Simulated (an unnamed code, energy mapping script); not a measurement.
# CrBr2 in a distorted CdI2 structure: energy mapping under PBE+U (4.55 eV) (strain along z +3 %), part 2 of 3

Wanted: the magnetic order of CrBr2 in a distorted CdI2 structure, its couplings and an estimate of its ordering temperature, by PBE+U (4.55 eV).

PBE with U = 4.55 eV on Cr d, ortho-atomic projectors; plane waves, U on orthogonalised atomic orbitals unless named otherwise, collinear spin, no spin–orbit coupling.

So far. Step 4 (Order 2: compensated +−, cell A of 6 atoms): The run ends antiferromagnetic, 7.01 meV a magnetic atom below the parallel order of its cell. Step 5 (Order 3: parallel, cell B of 6 atoms): The run ends ferromagnetic. For each magnetic atom its energy differs from the parallel run of the first cell by 0.00 meV, an error that one common reference would have brought in.

## 6. Compensated +− start in cell B (6 atoms)

This order reverses 2 of the 4 neighbours at 3.81 Å, 2 of the 2 neighbours at 3.98 Å and 0 of the 2 neighbours at 6.34 Å, counted for an average magnetic atom.

Contents of input.yaml:

```yaml
crystal:
  lattice:
    - [3.80759586, -0.100960435, 0.0550911671]
    - [-0.088252738, -0.050953628, -6.3399978516]
    - [-0.174969474, 6.796925079, 0.0550911671]
  atoms:
    - { symbol: Cr, position: [0.0, 0.0, 0.0], spin: 3.0 }
    - { symbol: Cr, position: [0.5, 0.0, 0.5], spin: -3.0 }
    - { symbol: Br, position: [0.013494006, 0.754508152, 0.337831336] }
    - { symbol: Br, position: [0.513494006, 0.754508152, 0.837831336] }
    - { symbol: Br, position: [0.486505994, 0.245491848, 0.162168664] }
    - { symbol: Br, position: [0.986505994, 0.245491848, 0.662168664] }
magnetization:
  spin_polarized: true
kpoints:
  mp_grid: { grid: [7, 4, 4] }
hamiltonian:
  xc: pbe
  hubbard:
    sites:
      - { species: Cr, l: d, u_eff: 4.55 }
      - { site: 0, l: d, u_eff: 4.55, starting_ns: [{ spin: up, occupation_matrix: cr1_major }, { spin: down, occupation_matrix: cr1_minor }] }
      - { site: 1, l: d, u_eff: 4.55, starting_ns: [{ spin: up, occupation_matrix: cr1_minor }, { spin: down, occupation_matrix: cr1_major }] }
    projectors: ortho-atomic
    occupation_matrices:
      cr1_major:
        matrix:
          - [0.994, -0.012, -0.007, -0.005, -0.008]
          - [-0.012, 0.642, -0.203, -0.137, -0.238]
          - [-0.007, -0.203, 0.876, -0.08, -0.137]
          - [-0.005, -0.137, -0.08, 0.942, -0.093]
          - [-0.008, -0.238, -0.137, -0.093, 0.835]
      cr1_minor:
        matrix:
          - [0.025, 0.005, 0.003, -0.001, -0.002]
          - [0.005, 0.089, 0.018, 0.013, 0.047]
          - [0.003, 0.018, 0.069, 0.031, 0.013]
          - [-0.001, 0.013, 0.031, 0.05, 0.006]
          - [-0.002, 0.047, 0.013, 0.006, 0.057]
scf:
  occupations: { method: fermi_dirac, width: 0.03 }
output:
  eigenvalues: true
```

Started as:

```sh
> dft run input.yaml --threads 4 --pin off --max-ram 8192MiB --backend cpu --events-out ev --progress --plain --runs-dir out
```

Numbers of over 12 decimals in the logs are rounded to 6 here.

Output:

```text
[...]
Crystal: 6 atoms, lattice volume = 163.922 Å³
Basis set: ecut = 420 eV, 3215 PW (Γ)
Bands: 38, of which v1, the nominal top of the filled ones, is band 28 counted from 1 (27 counted from 0)
Symmetry: 2 space group operations
[...]
k-points: 58 of 112
[...]
Starting moments: Σ|m| = 6 μB on 2 of 6 sites
[...]
k-point 0 ↑: bands = [... 24 lower, 3.2656, 3.4137, 3.4923, 4.3606, 6.2032, 8.0449, 8.7505, 8.8161, ... 6 higher]
  k-point 1 ↑: bands = [... 24 lower, 3.0106, 3.2291, 3.4007, 4.3108, 6.2137, 8.5550, 8.8076, 8.8219, ... 6 higher]
  k-point 2 ↑: bands = [... 24 lower, 2.9708, 3.1333, 3.1917, 4.2884, 6.2189, 8.7039, 8.8218, 9.3990, ... 6 higher]
  k-point 57 ↓: bands = [... 24 lower, 2.5042, 2.7676, 3.1145, 4.0317, 6.2325, 8.7746, 9.0953, 9.5001, ... 6 higher]
Occupation matrices written to <dir>
[key lines of the parts left out:]
SCF converged after 15 iterations
Magnetization: -0.0000 μB (28.0000 up, 28.0000 down)
Free energy (F): -17889.123844 eV
Fermi energy:    5.153052 eV
```

Wall time 28 s (4 threads of Arm Neoverse V1, shared host); peak memory 0.93 GiB.

The run ends antiferromagnetic, 2.11 meV a magnetic atom above the parallel order of its cell.

## 7. Parallel start in cell C (6 atoms)

A new cell needs its own zero of energy.

This run holds the same structure in another cell (a 3.809 → 3.983 Å, b 6.341 → 6.495 Å, c 6.799 → 7.305 Å, α 90.9 → 114.6°, β 93.0 → 105.8°, γ 91.6 → 90.0°).

Contents of input.yaml:

```yaml
crystal:
  lattice:
    - [1.991282667, -3.448942757, 0.0]
    - [5.623909053, 3.247021887, 0.1101823342]
    - [-3.719343122, 0.151914063, 6.2849066845]
  atoms:
    - { symbol: Cr, position: [0.0, 0.0, 0.0], spin: 3.0 }
    - { symbol: Cr, position: [0.5, 0.5, 0.0], spin: 3.0 }
    - { symbol: Br, position: [0.622745924, 0.298408595, 0.245491848] }
    - { symbol: Br, position: [0.122745924, 0.798408595, 0.245491848] }
    - { symbol: Br, position: [0.377254076, 0.701591405, 0.754508152] }
    - { symbol: Br, position: [0.877254076, 0.201591405, 0.754508152] }
magnetization:
  spin_polarized: true
kpoints:
  mp_grid: { grid: [7, 5, 7] }
hamiltonian:
  xc: pbe
  hubbard:
    sites:
      - { species: Cr, l: d, u_eff: 4.55 }
      - { site: 0, l: d, u_eff: 4.55, starting_ns: [{ spin: up, occupation_matrix: cr1_major }, { spin: down, occupation_matrix: cr1_minor }] }
      - { site: 1, l: d, u_eff: 4.55, starting_ns: [{ spin: up, occupation_matrix: cr1_major }, { spin: down, occupation_matrix: cr1_minor }] }
    projectors: ortho-atomic
    occupation_matrices:
      cr1_major:
        matrix:
          - [0.994, -0.012, -0.007, -0.005, -0.008]
          - [-0.012, 0.642, -0.203, -0.137, -0.238]
          - [-0.007, -0.203, 0.876, -0.08, -0.137]
          - [-0.005, -0.137, -0.08, 0.942, -0.093]
          - [-0.008, -0.238, -0.137, -0.093, 0.835]
      cr1_minor:
        matrix:
          - [0.025, 0.005, 0.003, -0.001, -0.002]
          - [0.005, 0.089, 0.018, 0.013, 0.047]
          - [0.003, 0.018, 0.069, 0.031, 0.013]
          - [-0.001, 0.013, 0.031, 0.05, 0.006]
          - [-0.002, 0.047, 0.013, 0.006, 0.057]
scf:
  occupations: { method: fermi_dirac, width: 0.03 }
output:
  eigenvalues: true
```

Output:

```text
[...]
Crystal: 6 atoms, lattice volume = 163.922 Å³
Basis set: ecut = 420 eV, 3217 PW (Γ)
Bands: 38, of which v1, the nominal top of the filled ones, is band 28 counted from 1 (27 counted from 0)
Symmetry: 4 space group operations
k-points: 123 of 245
[...]
Starting moments: Σ|m| = 6 μB on 2 of 6 sites
[...]
k-point 0 ↑: bands = [... 24 lower, 2.3792, 2.4746, 2.5669, 3.2860, 3.4214, 3.5024, 4.2945, 4.5134, ... 6 higher]
  k-point 1 ↑: bands = [... 24 lower, 2.2333, 2.5597, 2.6035, 3.1807, 3.3954, 3.3997, 4.3382, 4.5377, ... 6 higher]
  k-point 2 ↑: bands = [... 24 lower, 2.1537, 2.5044, 2.6929, 2.8317, 3.3128, 3.3538, 4.4336, 4.5894, ... 6 higher]
  k-point 122 ↓: bands = [... 24 lower, 8.6344, 8.7463, 8.9030, 9.0234, 9.5973, 9.6580, 10.0683, 10.1626, ... 6 higher]
Occupation matrices written to <dir>
[key lines of the parts left out:]
SCF converged after 14 iterations
Magnetization: 8.0000 μB (32.0000 up, 24.0000 down)
Free energy (F): -17889.127941 eV
Fermi energy:    5.202834 eV
```

Elapsed: 63 s, on 4 threads; peak memory 1.4 GiB; 3.8 min of CPU time.

The run ends ferromagnetic. For each magnetic atom its energy differs from the parallel run of the first cell by 0.06 meV, an error that one common reference would have brought in.

## 8. Run 6 (compensated +−; cell C, 6 atoms)

This order reverses 4 of the 4 neighbours at 3.81 Å, 0 of the 2 neighbours at 3.98 Å and 2 of the 2 neighbours at 6.34 Å, counted for an average magnetic atom.

Edit input.yaml of step 7 so:

```diff
@@ -7,3 +7,3 @@
     - { symbol: Cr, position: [0.0, 0.0, 0.0], spin: 3.0 }
-    - { symbol: Cr, position: [0.5, 0.5, 0.0], spin: 3.0 }
+    - { symbol: Cr, position: [0.5, 0.5, 0.0], spin: -3.0 }
     - { symbol: Br, position: [0.622745924, 0.298408595, 0.245491848] }
@@ -22,3 +22,3 @@
       - { site: 0, l: d, u_eff: 4.55, starting_ns: [{ spin: up, occupation_matrix: cr1_major }, { spin: down, occupation_matrix: cr1_minor }] }
-      - { site: 1, l: d, u_eff: 4.55, starting_ns: [{ spin: up, occupation_matrix: cr1_major }, { spin: down, occupation_matrix: cr1_minor }] }
+      - { site: 1, l: d, u_eff: 4.55, starting_ns: [{ spin: up, occupation_matrix: cr1_minor }, { spin: down, occupation_matrix: cr1_major }] }
     projectors: ortho-atomic
```

Output:

```text
[...]
Crystal: 6 atoms, lattice volume = 163.922 Å³
Basis set: ecut = 420 eV, 3217 PW (Γ)
Bands: 38, of which v1, the nominal top of the filled ones, is band 28 counted from 1 (27 counted from 0)
Symmetry: 2 space group operations
k-points: 123 of 245
[...]
Starting moments: Σ|m| = 6 μB on 2 of 6 sites
[...]
k-point 0 ↑: bands = [... 24 lower, 3.2634, 3.4102, 3.4897, 4.2187, 6.2257, 8.0140, 8.8011, 9.3390, ... 6 higher]
  k-point 1 ↑: bands = [... 24 lower, 3.1537, 3.3838, 3.3903, 4.2497, 6.2412, 8.1809, 8.8268, 9.3221, ... 6 higher]
  k-point 2 ↑: bands = [... 24 lower, 3.1154, 3.2987, 3.3465, 4.3164, 6.2636, 8.4486, 8.9061, 9.2894, ... 6 higher]
  k-point 122 ↓: bands = [... 24 lower, 2.6130, 2.7555, 2.9433, 4.2563, 6.0979, 8.6872, 9.1911, 9.2894, ... 6 higher]
Occupation matrices written to <dir>
[key lines of the parts left out:]
SCF converged after 13 iterations
Magnetization: 0.0000 μB (28.0000 up, 28.0000 down)
Free energy (F): -17889.143478 eV
Fermi energy:    5.126615 eV
```

Run time: 54 s. Hardware: 4 threads; peak memory 1.4 GiB.

The run ends antiferromagnetic, 7.77 meV a magnetic atom below the parallel order of its cell.

## 9. Run 7 (parallel; cell D, 6 atoms)

A new cell needs its own zero of energy.

This run holds the same structure in another cell (a 3.983 → 3.809 Å, b 6.495 → 3.809 Å, c 7.305 → 12.682 Å, α 114.6 → 88.4°, β 105.8 → 88.4°, γ 90.0 → 63.0°).

Contents of input.yaml:

```yaml
crystal:
  lattice:
    - [3.80759586, -0.100960435, 0.0550911671]
    - [1.816313193, 3.347982322, 0.0550911671]
    - [0.176505476, 0.101907256, 12.6799957032]
  atoms:
    - { symbol: Cr, position: [0.0, 0.0, 0.0], spin: 3.0 }
    - { symbol: Cr, position: [0.0, 0.0, 0.5], spin: 3.0 }
    - { symbol: Br, position: [0.675662671, 0.675662671, 0.122745924] }
    - { symbol: Br, position: [0.675662671, 0.675662671, 0.622745924] }
    - { symbol: Br, position: [0.324337329, 0.324337329, 0.377254076] }
    - { symbol: Br, position: [0.324337329, 0.324337329, 0.877254076] }
magnetization:
  spin_polarized: true
kpoints:
  mp_grid: { grid: [8, 8, 2] }
hamiltonian:
  xc: pbe
  hubbard:
    sites:
      - { species: Cr, l: d, u_eff: 4.55 }
      - { site: 0, l: d, u_eff: 4.55, starting_ns: [{ spin: up, occupation_matrix: cr1_major }, { spin: down, occupation_matrix: cr1_minor }] }
      - { site: 1, l: d, u_eff: 4.55, starting_ns: [{ spin: up, occupation_matrix: cr1_major }, { spin: down, occupation_matrix: cr1_minor }] }
    projectors: ortho-atomic
    occupation_matrices:
      cr1_major:
        matrix:
          - [0.994, -0.012, -0.007, -0.005, -0.008]
          - [-0.012, 0.642, -0.203, -0.137, -0.238]
          - [-0.007, -0.203, 0.876, -0.08, -0.137]
          - [-0.005, -0.137, -0.08, 0.942, -0.093]
          - [-0.008, -0.238, -0.137, -0.093, 0.835]
      cr1_minor:
        matrix:
          - [0.025, 0.005, 0.003, -0.001, -0.002]
          - [0.005, 0.089, 0.018, 0.013, 0.047]
          - [0.003, 0.018, 0.069, 0.031, 0.013]
          - [-0.001, 0.013, 0.031, 0.05, 0.006]
          - [-0.002, 0.047, 0.013, 0.006, 0.057]
scf:
  occupations: { method: fermi_dirac, width: 0.03 }
output:
  eigenvalues: true
```

Output:

```text
[...]
Crystal: 6 atoms, lattice volume = 163.922 Å³
Basis set: ecut = 420 eV, 3221 PW (Γ)
Bands: 38, of which v1, the nominal top of the filled ones, is band 28 counted from 1 (27 counted from 0)
Symmetry: 4 space group operations
k-points: 68 of 128
[...]
Starting moments: Σ|m| = 6 μB on 2 of 6 sites
[...]
k-point 0 ↑: bands = [... 24 lower, 2.6613, 3.2686, 3.2860, 3.3145, 3.4214, 3.5024, 4.5134, 4.6342, ... 6 higher]
  k-point 1 ↑: bands = [... 24 lower, 2.9207, 2.9207, 3.3277, 3.3277, 3.3655, 3.3655, 4.5762, 4.5762, ... 6 higher]
  k-point 2 ↑: bands = [... 24 lower, 2.4407, 3.0813, 3.2616, 3.2637, 3.4099, 3.4149, 4.2691, 4.3466, ... 6 higher]
  k-point 67 ↓: bands = [... 24 lower, 8.7727, 8.7727, 9.0815, 9.0815, 9.6430, 9.6430, 9.8034, 9.8034, ... 6 higher]
Occupation matrices written to <dir>
[key lines of the parts left out:]
SCF converged after 14 iterations
Magnetization: 8.0000 μB (32.0000 up, 24.0000 down)
Free energy (F): -17889.128021 eV
Fermi energy:    5.201943 eV
```

Wall time 31 s (4 threads); peak memory 0.98 GiB; 1.9 min of CPU time.

The run ends ferromagnetic. For each magnetic atom its energy differs from the parallel run of the first cell by 0.02 meV, an error that one common reference would have brought in.

## 10. Order 8: compensated +−, cell D of 6 atoms

This order reverses 0 of the 4 neighbours at 3.81 Å, 0 of the 2 neighbours at 3.98 Å and 2 of the 2 neighbours at 6.34 Å, counted for an average magnetic atom.

Edit input.yaml of step 9 so:

```diff
@@ -7,3 +7,3 @@
     - { symbol: Cr, position: [0.0, 0.0, 0.0], spin: 3.0 }
-    - { symbol: Cr, position: [0.0, 0.0, 0.5], spin: 3.0 }
+    - { symbol: Cr, position: [0.0, 0.0, 0.5], spin: -3.0 }
     - { symbol: Br, position: [0.675662671, 0.675662671, 0.122745924] }
@@ -22,3 +22,3 @@
       - { site: 0, l: d, u_eff: 4.55, starting_ns: [{ spin: up, occupation_matrix: cr1_major }, { spin: down, occupation_matrix: cr1_minor }] }
-      - { site: 1, l: d, u_eff: 4.55, starting_ns: [{ spin: up, occupation_matrix: cr1_major }, { spin: down, occupation_matrix: cr1_minor }] }
+      - { site: 1, l: d, u_eff: 4.55, starting_ns: [{ spin: up, occupation_matrix: cr1_minor }, { spin: down, occupation_matrix: cr1_major }] }
     projectors: ortho-atomic
```

Output:

```text
[...]
Crystal: 6 atoms, lattice volume = 163.922 Å³
Basis set: ecut = 420 eV, 3221 PW (Γ)
Bands: 38, of which v1, the nominal top of the filled ones, is band 28 counted from 1 (27 counted from 0)
Symmetry: 2 space group operations
k-points: 68 of 128
[...]
Starting moments: Σ|m| = 6 μB on 2 of 6 sites
[...]
k-point 0 ↑: bands = [... 24 lower, 3.3022, 3.4117, 3.4904, 4.5742, 6.2354, 8.0565, 8.6434, 9.0303, ... 6 higher]
  k-point 1 ↑: bands = [... 24 lower, 3.3288, 3.3436, 3.3717, 4.5756, 6.2401, 8.4631, 8.5245, 9.0157, ... 6 higher]
  k-point 2 ↑: bands = [... 24 lower, 3.2148, 3.3207, 3.4154, 4.3080, 6.1850, 8.5332, 8.7547, 9.0166, ... 6 higher]
  k-point 67 ↓: bands = [... 24 lower, 2.5532, 2.6383, 2.6878, 4.4088, 6.3041, 8.7682, 9.0201, 9.0773, ... 6 higher]
Occupation matrices written to <dir>
[key lines of the parts left out:]
SCF converged after 13 iterations
Magnetization: 0.0000 μB (28.0000 up, 28.0000 down)
Free energy (F): -17889.126994 eV
Fermi energy:    5.239673 eV
```

Wall time 22 s (4 threads); peak memory 0.95 GiB.

The run ends antiferromagnetic, 0.51 meV a magnetic atom above the parallel order of its cell.

## 11. Parallel start in cell E (6 atoms)

A new cell needs its own zero of energy.

This run holds the same structure in another cell (b 3.809 → 6.799 Å, c 12.682 → 7.305 Å, α 88.4 → 116.0°, β 88.4 → 102.2°, γ 63.0 → 93.0°).

Contents of input.yaml:

```yaml
crystal:
  lattice:
    - [3.80759586, -0.100960435, 0.0550911671]
    - [-0.174969474, 6.796925079, 0.0550911671]
    - [-1.728060455, -3.297028694, 6.2849066845]
  atoms:
    - { symbol: Cr, position: [0.0, 0.0, 0.0], spin: 3.0 }
    - { symbol: Cr, position: [0.5, 0.5, 0.0], spin: 3.0 }
    - { symbol: Br, position: [0.13623993, 0.46057726, 0.245491848] }
    - { symbol: Br, position: [0.63623993, 0.96057726, 0.245491848] }
    - { symbol: Br, position: [0.86376007, 0.53942274, 0.754508152] }
    - { symbol: Br, position: [0.36376007, 0.03942274, 0.754508152] }
magnetization:
  spin_polarized: true
kpoints:
  mp_grid: { grid: [7, 5, 4] }
hamiltonian:
  xc: pbe
  hubbard:
    sites:
      - { species: Cr, l: d, u_eff: 4.55 }
      - { site: 0, l: d, u_eff: 4.55, starting_ns: [{ spin: up, occupation_matrix: cr1_major }, { spin: down, occupation_matrix: cr1_minor }] }
      - { site: 1, l: d, u_eff: 4.55, starting_ns: [{ spin: up, occupation_matrix: cr1_major }, { spin: down, occupation_matrix: cr1_minor }] }
    projectors: ortho-atomic
    occupation_matrices:
      cr1_major:
        matrix:
          - [0.994, -0.012, -0.007, -0.005, -0.008]
          - [-0.012, 0.642, -0.203, -0.137, -0.238]
          - [-0.007, -0.203, 0.876, -0.08, -0.137]
          - [-0.005, -0.137, -0.08, 0.942, -0.093]
          - [-0.008, -0.238, -0.137, -0.093, 0.835]
      cr1_minor:
        matrix:
          - [0.025, 0.005, 0.003, -0.001, -0.002]
          - [0.005, 0.089, 0.018, 0.013, 0.047]
          - [0.003, 0.018, 0.069, 0.031, 0.013]
          - [-0.001, 0.013, 0.031, 0.05, 0.006]
          - [-0.002, 0.047, 0.013, 0.006, 0.057]
scf:
  occupations: { method: fermi_dirac, width: 0.03 }
output:
  eigenvalues: true
```

Output:

```text
[...]
Crystal: 6 atoms, lattice volume = 163.922 Å³
Basis set: ecut = 420 eV, 3227 PW (Γ)
Bands: 38, of which v1, the nominal top of the filled ones, is band 28 counted from 1 (27 counted from 0)
Symmetry: 4 space group operations
[...]
k-points: 71 of 140
[...]
Starting moments: Σ|m| = 6 μB on 2 of 6 sites
[...]
k-point 0 ↑: bands = [... 24 lower, 2.5669, 2.5781, 2.7654, 3.2860, 3.4213, 3.5024, 4.3534, 4.5134, ... 6 higher]
  k-point 1 ↑: bands = [... 24 lower, 2.5301, 2.5420, 2.6033, 2.9207, 3.3277, 3.3655, 4.3783, 4.5762, ... 6 higher]
  k-point 2 ↑: bands = [... 24 lower, 2.1479, 2.4606, 2.5308, 2.6613, 3.2686, 3.3144, 4.3614, 4.6342, ... 6 higher]
  k-point 70 ↓: bands = [... 24 lower, 8.8005, 8.8720, 8.9398, 9.3181, 9.6352, 9.7273, 9.7942, 9.8859, ... 6 higher]
Occupation matrices written to <dir>
[key lines of the parts left out:]
SCF converged after 14 iterations
Magnetization: 8.0000 μB (32.0000 up, 24.0000 down)
Free energy (F): -17889.127966 eV
Fermi energy:    5.210393 eV
```

Wall time 36 s (4 threads); peak memory 1 GiB; 2.2 min of CPU time.

The run ends ferromagnetic. For each magnetic atom its energy differs from the parallel run of the first cell by 0.05 meV, an error that one common reference would have brought in.

(Part 2 of 3 ends here.)

[Logs and program files are shortened in this print: banners, set-up blocks, solver, clock and traceback lines can be left out without a mark of their own.]

[Logs are printed without paths, hosts, clocks, repeated set-up lines and the standing remarks that a program may print on its own settings, such as how far it seeks lower states.]

[Hosts, paths, dates, database ids (printed as entryN), source tags and the programs' standing remarks are cut or masked in the printed files.]

[Where a cell is said to come from a database of computed structures, the database is the Materials Project.]
